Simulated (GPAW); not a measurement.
Computed results, one entry a study.

### Screening of a field by B/Cu(111)

The cell holds 5 atoms: 4 Cu and 1 B. Its edges and angles: a = 2.553 Å, b = 2.553 Å, c = 25.832 Å, α = 90.0°, β = 90.0°, γ = 60.0°. Vacuum lies along c.

* method: GPAW, PAW setups; slab in vacuum (and 2 further levels or steps)
* program: GPAW 26.7.0
* settings of one run: mode pw, cutoff 500 eV, PBE, k mesh (14, 14), fermi-dirac smearing, smearing width 0.1 eV, nbands 200, dipole on, probe 6.8 Å
* cost: 10 runs, 76 min in all on 1 thread of AMD EPYC 9R14 (Zen 4), shared host (the runs of this entry)
* notes: The in-plane lattice was kept as typed, which isn’t the functional’s own and leaves some strain; spin-orbit coupling and temperature are left out.
* work function, upper and lower face: 5.505 and 4.785 eV
* dipole along the normal: -0.0219 e Å
* induced dipole per field: 0.337 e Å per V/Å
* out-of-plane polarisability per area, α/(ε0 A): 10.8 Å

The field induces 0.337 e Å per V/Å, a polarisable thickness α/(ε0 A) of 10.8 Å beside 7.93 Å between the outermost nuclei. A perfect conductor would give the distance between its two image planes; a dielectric of thickness t gives t(1 - 1/ε). The two faces differ by 0.72 eV, the step that the slab's dipole makes (e p/(ε0 A) gives 0.70 eV), so the dipole layer is needed.

[Hosts, paths, dates, database ids (printed as entryN), source tags and the programs' standing remarks are cut or masked in the printed files.]
